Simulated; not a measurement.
Records of electronic-structure calculations.

### 1T-ZnBrI monolayer in a perpendicular field

The cell holds 3 atoms: 1 I, 1 Zn and 1 Br. Cell: a = 3.908 Å, b = 3.908 Å, c = 21.112 Å, α = 90.0°, β = 90.0°, γ = 120.0°. Vacuum lies along c.

```
I Zn Br
1.0
     3.90781    0.00000    0.00000
    -1.95390    3.38426    0.00000
     0.00000    0.00000   21.11182
I Zn Br
1 1 1
Direct
  0.66667 0.33333 0.42630
  0.00000 0.00000 0.50528
  0.33333 0.66667 0.57370
```

| Property | Result |
| --- | --- |
| method | plane-wave DFT, PBE-D3(BJ), built-in PAW (set soft_1); PAW set soft_1 (and 1 further level or step) |
| program | unnamed code |
| settings of one run | cutoff 420 eV, 18×18×1 k-mesh, smearing width 0.02585 eV, 1 layers, stack 1T-ZnBrI monolayer, PAW set soft 1 |
| cost | 4 runs, 2.9 min in all on 2 threads of Arm Neoverse V1, shared host (the runs of this entry) |
| notes | The program’s warnings: xc potential rough in thin density. Semilocal functionals give gaps that are too small, and excitons are not included. Spin-orbit coupling is left out, which matters for the bands of elements this heavy. |
| gap without field | 2.12 eV |
| ionisation energy, upper face | 6.16 eV |
| electron affinity, upper face | 4.04 eV |
| step between the vacuum levels | 0.358 eV |
| equivalent conductor thickness, atoms held | 4.99 Å |

The induced dipole equals that of a perfect conductor 4.99 Å thick, while the outer atoms lie 3.11 Å apart; an out-of-plane ε follows only once a thickness t is chosen, by 1 − 1/ε = 4.99 Å / t. The two faces differ: the vacuum level above lies 0.36 eV higher than the one below.

[Logs are printed without paths, hosts, clocks, repeated set-up lines and the standing remarks that a program may print on its own settings, such as how far it seeks lower states.]

[Hosts, paths, dates, database ids (printed as entryN), source tags and the programs' standing remarks are cut or masked in the printed files.]

[Maps of the electrostatic potential energy from the program leave out the sawtooth potential of an applied field or a dipole correction, so their vacuum need not be flat; planar profiles and work functions include it.]
